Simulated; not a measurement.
**Dielectric response of BaF2 (110) films**

Wanted: ε of fluorite BaF2 (110) by finite fields on slabs, and the band edges against the vacuum where run.

Method: plane-wave DFT, PBEsol, built-in PAW.

## (1) Starting point

The cell holds 12 atoms: 4 Ba and 8 F. Its edges and angles: a = 4.384 Å, b = 6.200 Å, c = 24.576 Å, α = 90.0°, β = 90.0°, γ = 90.0°. It derives from BaF2 (fluorite BaF2). Vacuum lies along c.

## (2) Relaxation, 12 atoms, units 4

The structure is relaxed first, because levels and dipoles at a surface follow the positions of the outer atoms.

input.yaml

```yaml
crystal:
  lattice:
    - [4.38406204, 0.0, 0.0]
    - [0.0, 6.2, 0.0]
    - [0.0, 0.0, 24.576093065]
  atoms:
    - { symbol: Ba, position: [0.5, 0.5, 0.3662095507] }
    - { symbol: F, position: [0.0, 0.75, 0.3662095507] }
    - { symbol: F, position: [0.0, 0.25, 0.3662095507] }
    - { symbol: Ba, position: [0.0, 0.0, 0.4554031836] }
    - { symbol: F, position: [0.5, 0.25, 0.4554031836] }
    - { symbol: F, position: [0.5, 0.75, 0.4554031836] }
    - { symbol: Ba, position: [0.5, 0.5, 0.5445968164] }
    - { symbol: F, position: [0.0, 0.75, 0.5445968164] }
    - { symbol: F, position: [0.0, 0.25, 0.5445968164] }
    - { symbol: Ba, position: [0.0, 0.0, 0.6337904493] }
    - { symbol: F, position: [0.5, 0.25, 0.6337904493] }
    - { symbol: F, position: [0.5, 0.75, 0.6337904493] }
kpoints:
  mp_grid: { grid: [6, 4, 1] }
hamiltonian:
  xc: pbesol
scf:
  occupations: { method: fixed }
  convergence: { dr2_threshold: 1.0e-09 }
efield:
  axis: 3
  dipole_correction: true
  ramp_position: 0.97
  ramp_width: 0.06
relax:
  f_tol: 0.003
  max_steps: 100
output:
  eigenvalues: true
  write_potential: true
  write_density: true
  volumetric_format: npy
```

Launch:

```
dft run input.yaml --threads 4 --pin off --max-ram 8192MiB --backend cpu --events-out ev --progress --plain --runs-dir out
```

Numbers of over 12 decimals in the logs are rounded to 6 here.

Output:

```text
Engine: dft, x86_64-unknown-linux-gnu
Pseudopotentials: kind: paw
Pseudopotential: Ba, paw, valence charge 10, recommended cutoff 420 eV (normal), Ba.paw
Pseudopotential: F, paw, valence charge 7, recommended cutoff 420 eV (normal), F.paw
Functional definition: PBEsol
  exchange = pbesol_x
  correlation = pbesol_c
Crystal: 12 atoms, lattice volume = 668.007 Å³
Basis set: ecut = 420 eV, 13069 PW (Γ), exchange–correlation on 60×90×360 points (8 copies of the dense FFT grid, shifted against one another)
Bands: 60, of which v1, the nominal top of the filled ones, is band 48 counted from 1 (47 counted from 0)
Symmetry: 4 space group operations
k-points: 12 of 24
Non-local potential: Ba, projectors of the file, l = 0: 3, l = 1: 2, l = 2: 2, l = 3: 2
Non-local potential: F, projectors of the file, l = 0: 2, l = 1: 2, l = 2: 1
PAW form: soft (Blöchl's): semilocal exchange-correlation on the pseudo side does not see the compensation charge
PAW frozen core: Ba, regenerated for the run's functional, and the local potential with it (the file was generated under x = pbe(κ = 0.804, μ = 0.219515), c = pbe(β = 0.066725))
PAW frozen core: F, regenerated for the run's functional, and the local potential with it (the file was generated under x = pbe(κ = 0.804, μ = 0.219515), c = pbe(β = 0.066725))
PAW one-centre angular grid: Ba, 194 points (default); XC on 64 Gauss nodes
PAW one-centre angular grid: F, 110 points (default); XC on 64 Gauss nodes
Initial density: superposition of atomic densities (neutral atoms: chi_scale 0, normalization atom), corrected by the library's trained network
Initial wavefunctions: pseudopotential atomic-orbital guess
Functional: x = pbesol(κ = 0.804, μ = 0.123457), c = pbesol(β = 0.046)
SCF iter   1: F=—  HF=-29876.610482 eV  |F-HF|=—  |Δ(HF+E_count)|=         —  Δρ=6.59e-3  dr2=1.85e-1  ethr=1.77e-3  p=0.000 e·Å  D=7.48e-14 V/Å  ΔV_dip=-0.00 eV  dr2_dipole=2.16e-13  V_vac-E_F(+/−)=5.93/5.93 eV  ⟨swp⟩=5.8  Hψ=2910  notcnv=0  defer=107
efield: sawtooth ramp at fractional position 0.9700 (set: `efield.ramp_position`, or a place that a band, a saddle search or an elastic batch's reference lends), width 0.0600; the density the first Hamiltonian is built on has a dipole p = 0.000 e·Å; the dipole correction subtracts the counter field D = 7.48e-14 V/Å, which shifts the + side's vacuum level by -0.00 eV against the − side's; the planar-averaged density in the ramp window peaks in size at 5.5e-6 e/Å³
preconditioner: auto → Resta (q_TF=auto, 1.975 Å⁻¹)  ε∞=2.0  [insulator: Δε(μ)=5.098 eV  Ē_g=13.630 eV  n_scr=90 (ndim 8)  ℏωp=13.5 eV  f_vac=0.631  ε∞_Penn≈2.0  vacuum switching on, ρ_ref=1.3e-2 e/Å³]
SCF iter   2: F=—  HF=-29876.569848 eV  |F-HF|=—  |Δ(HF+E_count)|=   4.06e-2  Δρ=2.63e-3  dr2=2.68e-2  ethr=1.93e-4  p=-0.000 e·Å  D=-1.49e-6 V/Å  ΔV_dip=0.00 eV  dr2_dipole=4.06e-11  V_vac-E_F(+/−)=6.16/6.16 eV  ⟨swp⟩=2.5  Hψ=1390  notcnv=0  defer=119
density mixer auto → msr1: gapped (density of states about μ 0.00 of a free-electron gas's, 90 screened modes)
SCF iter   3: F=—  HF=-29876.563154 eV  |F-HF|=—  |Δ(HF+E_count)|=   6.69e-3  Δρ=3.43e-4  dr2=8.04e-4  ethr=2.80e-5  p=-0.000 e·Å  D=-1.17e-6 V/Å  ΔV_dip=0.00 eV  dr2_dipole=4.92e-12  V_vac-E_F(+/−)=6.06/6.06 eV  ⟨swp⟩=2.8  Hψ=1174  notcnv=0  defer=120
SCF iter   4: F=—  HF=-29876.564147 eV  |F-HF|=—  |Δ(HF+E_count)|=   9.93e-4  Δρ=1.38e-4  dr2=7.77e-5  ethr=8.38e-7  p=0.000 e·Å  D=1.64e-7 V/Å  ΔV_dip=-0.00 eV  dr2_dipole=5.13e-12  V_vac-E_F(+/−)=6.02/6.02 eV  ⟨swp⟩=4.4  Hψ=1168  notcnv=0  defer=120
SCF iter   5: F=—  HF=-29876.564150 eV  |F-HF|=—  |Δ(HF+E_count)|=   2.85e-6  Δρ=5.17e-5  dr2=9.03e-6  ethr=8.09e-8  p=0.000 e·Å  D=4.92e-7 V/Å  ΔV_dip=-0.00 eV  dr2_dipole=9.71e-16  V_vac-E_F(+/−)=6.01/6.01 eV  ⟨swp⟩=2.8  Hψ=1177  notcnv=0  defer=120
SCF iter   6: F=—  HF=-29876.564153 eV  |F-HF|=—  |Δ(HF+E_count)|=   2.60e-6  Δρ=1.02e-5  dr2=4.51e-7  ethr=9.41e-9  p=0.000 e·Å  D=3.70e-7 V/Å  ΔV_dip=-0.00 eV  dr2_dipole=5.04e-13  V_vac-E_F(+/−)=6.01/6.01 eV  ⟨swp⟩=2.0  Hψ=1153  notcnv=0  defer=118
SCF iter   7: F=—  HF=-29876.564046 eV  |F-HF|=—  |Δ(HF+E_count)|=   1.07e-4  Δρ=2.25e-6  dr2=2.42e-8  ethr=4.70e-10  p=-0.000 e·Å  D=-5.73e-8 V/Å  ΔV_dip=0.00 eV  dr2_dipole=1.09e-13  V_vac-E_F(+/−)=6.01/6.01 eV  ⟨swp⟩=2.0  Hψ=1187  notcnv=0  defer=117
iter 8 did not close the SCF: its close was put off until two iterations running show no level that it waits for move by more than its bar (scf_convergence_deferred on its scf_iter line)
SCF iter   8: F=-29876.564046 eV  HF=-29876.564046 eV  |F-HF|=8.80e-10  |Δ(HF+E_count)|=   8.98e-8  Δρ=3.97e-7  dr2=6.57e-10  ethr=1.04e-12  p=0.000 e·Å  D=1.00e-7 V/Å  ΔV_dip=-0.00 eV  dr2_dipole=1.60e-13  V_vac-E_F(+/−)=6.01/6.01 eV  ⟨swp⟩=24.7  Hψ=7411  notcnv=0
iter 9 did not close the SCF: its close was put off until two iterations running show no level that it waits for move by more than its bar (scf_convergence_deferred on its scf_iter line)
SCF iter   9: F=-29876.564046 eV  HF=-29876.564046 eV  |F-HF|=5.46e-11  |Δ(HF+E_count)|=   1.18e-9  Δρ=6.79e-8  dr2=2.12e-11  ethr=1.00e-12  p=-0.000 e·Å  D=-4.60e-8 V/Å  ΔV_dip=0.00 eV  dr2_dipole=6.22e-14  V_vac-E_F(+/−)=6.01/6.01 eV  ⟨swp⟩=6.9  Hψ=4037  notcnv=0
SCF iter  10: F=-29876.564046 eV  HF=-29876.564046 eV  |F-HF|=4.37e-11  |Δ(HF+E_count)|=  3.64e-11  Δρ=7.25e-8  dr2=2.24e-11  ethr=1.00e-12  p=0.000 e·Å  D=3.64e-8 V/Å  ΔV_dip=-0.00 eV  dr2_dipole=5.65e-14  V_vac-E_F(+/−)=6.01/6.01 eV  ⟨swp⟩=5.9  Hψ=3630  notcnv=0
SCF 1 converged in 10 iterations: F = -29876.564046 eV  dr2 = 2.24e-11
  greatest PAW one-centre occupation: 0.955 electrons in one spin orbital (limit 2), on the Ba atom at site 3 (counted from 0), in its partial waves of l = 0
relax step   1: F+E_penalty+E_count = -29876.56404576 eV  Δ(F+E_penalty+E_count) = +0.000e0 eV  max|allowed force component| = 9.013e-1 eV/Å  Δτ_max = 0.0000 Å  (10 SCF iters, accepted)
Initial density: handed on by an earlier stage of this run
Initial wavefunctions: those handed on with the density
iter 1 solved again at ethr=5.86e-4 eV; its pass at ethr=3.10e-3 eV (dr2=5.63e-1 eV) is discarded
SCF iter   1: F=—  HF=-29877.075287 eV  |F-HF|=—  |Δ(HF+E_count)|=         —  Δρ=5.51e-3  dr2=5.64e-1  ethr=5.86e-4  p=0.000 e·Å  D=3.64e-8 V/Å  ΔV_dip=-0.00 eV  dr2_dipole=2.38e-13  V_vac-E_F(+/−)=6.23/6.23 eV  ⟨swp⟩=1.0  Hψ=3284  notcnv=0  defer=96
[...]
SCF iter  10: F=-29876.970203 eV  HF=-29876.970203 eV  |F-HF|=1.46e-11  |Δ(HF+E_count)|=   4.08e-9  Δρ=1.96e-7  dr2=1.47e-10  ethr=1.04e-12  p=0.000 e·Å  D=2.44e-8 V/Å  ΔV_dip=-0.00 eV  dr2_dipole=2.06e-15  V_vac-E_F(+/−)=6.53/6.53 eV  ⟨swp⟩=21.1  Hψ=5917  notcnv=0
SCF 3 converged in 10 iterations: F = -29876.970203 eV  dr2 = 1.47e-10
  greatest PAW one-centre occupation: 0.955 electrons in one spin orbital (limit 2), on the Ba atom at site 6 (counted from 0), in its partial waves of l = 0
relax step   3: F+E_penalty+E_count = -29876.97020304 eV  Δ(F+E_penalty+E_count) = -1.075e-1 eV  max|allowed force component| = 7.455e-2 eV/Å  Δτ_max = 0.1259 Å  (10 SCF iters, accepted)
[...]
relax step   4: F+E_penalty+E_count = -29876.97377799 eV  Δ(F+E_penalty+E_count) = -3.575e-3 eV  max|allowed force component| = 2.306e-2 eV/Å  Δτ_max = 0.0189 Å  (8 SCF iters, accepted)
[...]
relax step   5: F+E_penalty+E_count = -29876.97402220 eV  Δ(F+E_penalty+E_count) = -2.442e-4 eV  max|allowed force component| = 9.866e-3 eV/Å  Δτ_max = 0.0042 Å  (7 SCF iters, accepted)
SCF iter   1: F=—  HF=-29876.974157 eV  |F-HF|=—  |Δ(HF+E_count)|=         —  Δρ=3.99e-5  dr2=2.02e-5  ethr=2.09e-7  p=-0.000 e·Å  D=-1.35e-8 V/Å  ΔV_dip=0.00 eV  dr2_dipole=5.80e-15  V_vac-E_F(+/−)=6.53/6.53 eV  ⟨swp⟩=2.9  Hψ=1485  notcnv=0  defer=120
efield: sawtooth ramp at fractional position 0.9700 (set: `efield.ramp_position`, or a place that a band, a saddle search or an elastic batch's reference lends), width 0.0600; the density the first Hamiltonian is built on has a dipole p = -0.000 e·Å; the dipole correction subtracts the counter field D = -1.35e-8 V/Å, which shifts the + side's vacuum level by +0.00 eV against the − side's; the planar-averaged density in the ramp window peaks in size at 4.2e-7 e/Å³
preconditioner: auto → Resta (q_TF=auto, 1.975 Å⁻¹)  ε∞=1.8  [insulator: Δε(μ)=5.771 eV  Ē_g=15.428 eV  n_scr=90 (ndim 8)  ℏωp=14.1 eV  f_vac=0.645  ε∞_Penn≈1.8  vacuum switching on, ρ_ref=1.7e-2 e/Å³]
SCF iter   2: F=—  HF=-29876.974158 eV  |F-HF|=—  |Δ(HF+E_count)|=   9.22e-7  Δρ=1.71e-5  dr2=2.92e-6  ethr=2.10e-8  p=0.000 e·Å  D=1.01e-8 V/Å  ΔV_dip=-0.00 eV  dr2_dipole=1.96e-14  V_vac-E_F(+/−)=6.53/6.53 eV  ⟨swp⟩=2.5  Hψ=1219  notcnv=0  defer=76  κ⁻¹=1.0e0(r=1)
density mixer auto → broyden: gapped, where msr1 would fit the directions that read negative (density of states about μ 0.00 of a free-electron gas's, 90 screened modes)
SCF iter   3: F=—  HF=-29876.974051 eV  |F-HF|=—  |Δ(HF+E_count)|=   1.08e-4  Δρ=4.92e-6  dr2=1.03e-7  ethr=3.05e-9  p=0.000 e·Å  D=6.03e-8 V/Å  ΔV_dip=-0.00 eV  dr2_dipole=1.04e-14  V_vac-E_F(+/−)=6.53/6.53 eV  ⟨swp⟩=2.2  Hψ=1006  notcnv=0  defer=64  κ⁻¹=1.7e-2(r=2)
SCF iter   4: F=—  HF=-29876.974051 eV  |F-HF|=—  |Δ(HF+E_count)|=   5.08e-8  Δρ=1.52e-6  dr2=9.83e-9  ethr=1.07e-10  p=0.000 e·Å  D=2.86e-8 V/Å  ΔV_dip=-0.00 eV  dr2_dipole=1.04e-14  V_vac-E_F(+/−)=6.53/6.53 eV  ⟨swp⟩=2.0  Hψ=1106  notcnv=0  defer=66  κ⁻¹=3.3e-3(r=3)
SCF iter   5: F=—  HF=-29876.974051 eV  |F-HF|=—  |Δ(HF+E_count)|=   4.65e-9  Δρ=5.53e-7  dr2=1.20e-9  ethr=1.04e-12  p=0.000 e·Å  D=6.81e-9 V/Å  ΔV_dip=-0.00 eV  dr2_dipole=1.40e-15  V_vac-E_F(+/−)=6.53/6.53 eV  ⟨swp⟩=12.2  Hψ=5010  notcnv=0  κ⁻¹=2.9e-4(r=4)
SCF iter   6: F=-29876.974051 eV  HF=-29876.974051 eV  |F-HF|=1.86e-10  |Δ(HF+E_count)|=   1.54e-9  Δρ=1.35e-7  dr2=6.76e-11  ethr=1.04e-12  p=0.000 e·Å  D=1.48e-8 V/Å  ΔV_dip=-0.00 eV  dr2_dipole=6.84e-18  V_vac-E_F(+/−)=6.53/6.53 eV  ⟨swp⟩=7.4  Hψ=4022  notcnv=0
SCF 6 converged in 6 iterations: F = -29876.974051 eV  dr2 = 6.76e-11
relax step   6: F+E_penalty+E_count = -29876.97405086 eV  Δ(F+E_penalty+E_count) = -2.866e-5 eV  max|allowed force component| = 1.931e-3 eV/Å  Δτ_max = 0.0013 Å  (6 SCF iters, accepted)
WARN: The output density's exchange-correlation potential varies sharply where the density is thin. Do not read a vacuum level from v_tot or v_xc, or from such a field of the output density. On a cell that repeats whose density bears no net charge and no dipole along the vacuum's axis use v_es (v_loc + v_h of the components); under efield.dipole_correction with no amplitude use v_es + v_field, which holds any externa [...]
SCF converged after 6 iterations
Stability not checked: this state was not tested for a lower state beside it, because the mixer in use, unlike msr1, does not test its closes by its own steps (another_mixer; see scf.mixing.algorithm and scf.lower_state_search)
Free energy (F): -29876.974051 eV
Harris-Foulkes:  -29876.974051 eV  (|F-HF|=1.86e-10)
Internal energy: -29876.974051 eV  (E = F + TS)
E sigma→0 (E₀):  -29876.974051 eV
Fermi energy:    -3.029263 eV
Dipole field:    D = 0.000000 V/Å  (p = 0.000000 e·Å, saw-weighted, corrected)
Work function:   Φ+ = 6.5298 eV   Φ− = 6.5298 eV
Levels:          The Fermi level and band energies are counted from a zero that moves with the ramp; work functions are not
--- Per-component energies (eV) ---
  E_band       = -1025.923972
  E_kinetic    = 2329.264506
  E_local      = -62070.326557  (includes V_loc(G=0)·N_el)
  E_nonlocal   = 822.719776
  E_hartree    = 29963.540387
  E_xc         = -1303.023346
  E_vxc        = -1361.793905  (∫ρ·V_xc dr)
  E_paw        = -22109.811911  (= ΣΔE_a)
  E_vpaw       = -672.884999  (= ΣTr[D̂ρ^β])
  E_aug_tail   = 0.016175  (compensation charges beyond the density's cutoff)
  E_efield     = 0.000000  (sawtooth field / dipole correction)
  E_vefield    = -0.000000  (∫n·V_field dr)
  E_ewald      = 22489.701646
  E_core_change = 0.945274  (= ΣΔE_core)
  E_smearing   = -0.000000  (= −TS)
  E_closure    = -0.000000  (closes the sum)
  Σ components = -29876.974051   (vs F -29876.974051, Δ=0.00e0)
--- Forces (eV/Å), atoms counted from 1 ---
  atom   1  Ba     0.00000000     0.00000000     0.00076701
  atom   2  F      0.00000000    -0.00013355     0.00025478
  atom   3  F      0.00000000     0.00013355     0.00025478
  atom   4  Ba     0.00000000    -0.00000000    -0.00193125
  atom   5  F      0.00000000    -0.00052751     0.00012215
  atom   6  F      0.00000000     0.00052751     0.00012215
  atom   7  Ba     0.00000000     0.00000000     0.00193090
  atom   8  F      0.00000000    -0.00052753    -0.00012203
  atom   9  F      0.00000000     0.00052753    -0.00012203
  atom  10  Ba     0.00000000    -0.00000000    -0.00076739
  atom  11  F      0.00000000    -0.00013359    -0.00025465
  atom  12  F      0.00000000     0.00013359    -0.00025465
  max |Σ_I F_I| component: 2.29e-7 eV/Å
--- Band table (eV; the first three rows and the last of 12) ---
  k-point 0: bands = [... 44 lower, -3.1700, -3.1629, -3.0512, -3.0293, 2.7356, 2.8893, 3.6308, 4.0378, ... 8 higher]
  k-point 1: bands = [... 44 lower, -3.1355, -3.1313, -3.1181, -3.1034, 3.0135, 3.1123, 3.9060, 4.1998, ... 8 higher]
  k-point 2: bands = [... 44 lower, -3.1481, -3.1481, -3.1051, -3.1051, 3.5250, 3.5250, 3.9897, 3.9897, ... 8 higher]
  k-point 11: bands = [... 44 lower, -3.3351, -3.3351, -3.2202, -3.2202, 4.2914, 4.2914, 4.7340, 4.7340, ... 8 higher]
--- Relaxed structure (6 steps of the walk, 6 accepted, 0 SCFs on fresh bases) ---
  F+E_penalty+E_count = -29876.97405086 eV   max|allowed force component| = 1.931e-3 eV/Å
  atoms:
    - { symbol: Ba, position: [0.5, 0.500000, 0.375934] }
    - { symbol: F, position: [0, 0.729313, 0.371604] }
    - { symbol: F, position: [0, 0.270687, 0.371604] }
    - { symbol: Ba, position: [0, -1.2127341752291666e-18, 0.451905] }
    - { symbol: F, position: [0.5, 0.249380, 0.457306] }
    - { symbol: F, position: [0.5, 0.750620, 0.457306] }
    - { symbol: Ba, position: [0.5, 0.500000, 0.548095] }
    - { symbol: F, position: [0, 0.749380, 0.542694] }
    - { symbol: F, position: [0, 0.250620, 0.542694] }
    - { symbol: Ba, position: [0, -2.582780065481654e-18, 0.624066] }
    - { symbol: F, position: [0.5, 0.229313, 0.628396] }
    - { symbol: F, position: [0.5, 0.770687, 0.628396] }
```

The job ended after 49 s (4 threads of Intel Xeon 6975P-C (Granite Rapids), shared host; peak memory 1.4 GiB).

Step by step:

```tsv
step	energy less that of the first step (eV)	largest force component (eV/Å)
1	0.0000	0.9013
2	-0.2987	0.4946
3	-0.4062	0.0746
4	-0.4097	0.0231
5	-0.4100	0.0099
6	-0.4100	0.0019
```

The run keeps the 4 symmetry operations that it works with, so distortions that break them were not tested.

The atoms that moved most (Å):

```tsv
atom	dx	dy	dz	length
Ba1	0.000	0.000	0.239	0.239
Ba10	0.000	0.000	-0.239	0.239
F12	0.000	0.128	-0.133	0.184
F11	0.000	-0.128	-0.133	0.184
F2	0.000	-0.128	0.133	0.184
F3	0.000	0.128	0.133	0.184
Ba7	0.000	0.000	0.086	0.086
Ba4	0.000	0.000	-0.086	0.086
```

This step gave:

```yaml
gap_on_the_k_mesh: 5.765 eV
dipole_along_the_normal: 4.76e-8 e·Å
ionisation_energy_upper_face: 6.530 eV
electron_affinity_upper_face: 0.7648 eV
```

Running mean over 2.192 Å of the planar mean; the ramp of the sawtooth is left out. Table of electron's electrostatic potential energy less the highest filled level by z:

```tsv
z (Å)	electron's electrostatic potential energy less the highest filled level (eV)
4	6.53
5	6.53
6	6.53
7	6.42
8	4.12
9	0.836
10	-0.561
11	0.0521
12	0.773
13	0.648
14	-0.444
15	-0.0811
16	1.79
17	5.70
18	6.51
19	6.53
20	6.53
21	6.53
```

The relaxation took 6 steps and lowered the energy by 0.41 eV; the largest force on the free atoms ends at 0.0019 eV/Å.

The gap is 5.76 eV, with the valence edge 6.53 eV and the conduction edge 0.76 eV under the upper vacuum level.

## (3) Single point, 12 atoms, units 4, field 0.1 V/Å

A sawtooth potential applies the field, turning back in the middle of the vacuum. With the dipole correction the typed value is the field outside the slab. The induced dipole is small, so the SCF threshold is tight.

input.yaml

```yaml
crystal:
  lattice:
    - [4.38406204, 0.0, 0.0]
    - [0.0, 6.2, 0.0]
    - [0.0, 0.0, 24.576093065]
  atoms:
    - { symbol: Ba, position: [0.5, 0.5, 0.3759340283] }
    - { symbol: F, position: [0.0, 0.729312581, 0.3716040115] }
    - { symbol: F, position: [0.0, 0.270687419, 0.3716040115] }
    - { symbol: Ba, position: [0.0, 0.0, 0.4519050593] }
    - { symbol: F, position: [0.5, 0.2493797742, 0.4573063208] }
    - { symbol: F, position: [0.5, 0.7506202258, 0.4573063208] }
    - { symbol: Ba, position: [0.5, 0.5, 0.5480949417] }
    - { symbol: F, position: [0.0, 0.7493797751, 0.5426936792] }
    - { symbol: F, position: [0.0, 0.2506202249, 0.5426936792] }
    - { symbol: Ba, position: [0.0, 0.0, 0.6240659722] }
    - { symbol: F, position: [0.5, 0.2293125811, 0.6283959878] }
    - { symbol: F, position: [0.5, 0.7706874189, 0.6283959878] }
kpoints:
  mp_grid: { grid: [6, 4, 1] }
hamiltonian:
  xc: pbesol
scf:
  occupations: { method: fixed }
  convergence: { dr2_threshold: 1.0e-10 }
efield:
  axis: 3
  dipole_correction: true
  ramp_position: 0.97
  ramp_width: 0.06
  amplitude: 0.1
output:
  write_potential: true
  write_density: true
  volumetric_format: npy
```

Output:

```text
[...]
Crystal: 12 atoms, lattice volume = 668.007 Å³
Basis set: ecut = 420 eV, 13069 PW (Γ)
Bands: 60, of which v1, the nominal top of the filled ones, is band 48 counted from 1 (47 counted from 0)
Symmetry: 4 space group operations
k-points: 12 of 24
[...]
SCF iter   1: F=—  HF=-29884.799598 eV  |F-HF|=—  |Δ(HF+E_count)|=         —  Δρ=5.56e-2  dr2=2.46e1  ethr=3.10e-3  p=0.141 e·Å  D=3.83e-2 V/Å  ΔV_dip=-0.94 eV  dr2_dipole=2.42e-3  V_vac-E_F(+/−)=14.17/12.87 eV  ⟨swp⟩=6.6  Hψ=2716  notcnv=0  defer=119
[...]
SCF iter  13: F=-29876.978168 eV  HF=-29876.978168 eV  |F-HF|=2.91e-11  |Δ(HF+E_count)|=  8.73e-11  Δρ=5.50e-8  dr2=8.54e-12  ethr=1.00e-12  p=0.078 e·Å  D=2.12e-2 V/Å  ΔV_dip=-0.52 eV  dr2_dipole=3.29e-15  V_vac-E_F(+/−)=7.24/5.52 eV  ⟨swp⟩=23.6  Hψ=4137  notcnv=0
SCF 1 converged in 13 iterations: F = -29876.978168 eV  dr2 = 8.54e-12
[...]
SCF converged after 13 iterations
[...]
Free energy (F): -29876.978168 eV
[...]
Internal energy: -29876.978168 eV  (E = F + TS)
E sigma→0 (E₀):  -29876.978168 eV
Fermi energy:    -2.914416 eV
Dipole field:    D = 0.021207 V/Å  (p = 0.078288 e·Å, saw-weighted, corrected)
Work function:   not extracted (applied field tilts the vacuum); planar V_es + V_field profile in the machine report
[...]
--- Band table (eV; the first three rows and the last of 12) ---
  k-point 0: bands = [... 44 lower, -3.1948, -3.1405, -3.0416, -2.9162, 2.4923, 3.0880, 3.3488, 3.9941, ... 8 higher]
  k-point 1: bands = [... 44 lower, -3.2451, -3.1927, -3.0091, -2.9934, 2.7397, 3.3512, 3.6046, 4.1115, ... 8 higher]
  k-point 2: bands = [... 44 lower, -3.2489, -3.2294, -3.0425, -2.9809, 3.2223, 3.6588, 3.8079, 4.2672, ... 8 higher]
  k-point 11: bands = [... 44 lower, -3.2503, -3.2191, -3.2127, -3.1149, 4.2563, 4.2627, 4.4958, 4.7604, ... 8 higher]
```

Wall time 9.9 s (4 threads); peak memory 1.4 GiB.

In the SCF lines HF is the Harris–Foulkes energy and dr2 the Hartree energy of the density residual, in eV; the loop may stop once dr2 is under the threshold and the program's other checks hold. Hψ counts applications of the Hamiltonian.

Numbers from this step:

```
gap on the k-mesh       : 5.407 eV
dipole along the normal : 0.07829 e·Å
```

The dipole is 0.0783 e·Å, and the gap on the mesh 5.407 eV.

(Part 1 of 4 ends here.)

[Logs are printed without paths, hosts, clocks, repeated set-up lines and the standing remarks that a program may print on its own settings, such as how far it seeks lower states.]

[Hosts, paths, dates, database ids (printed as entryN), source tags and the programs' standing remarks are cut or masked in the printed files.]

[Maps of the electrostatic potential energy from the program leave out the sawtooth potential of an applied field or a dipole correction, so their vacuum need not be flat; planar profiles and work functions include it.]
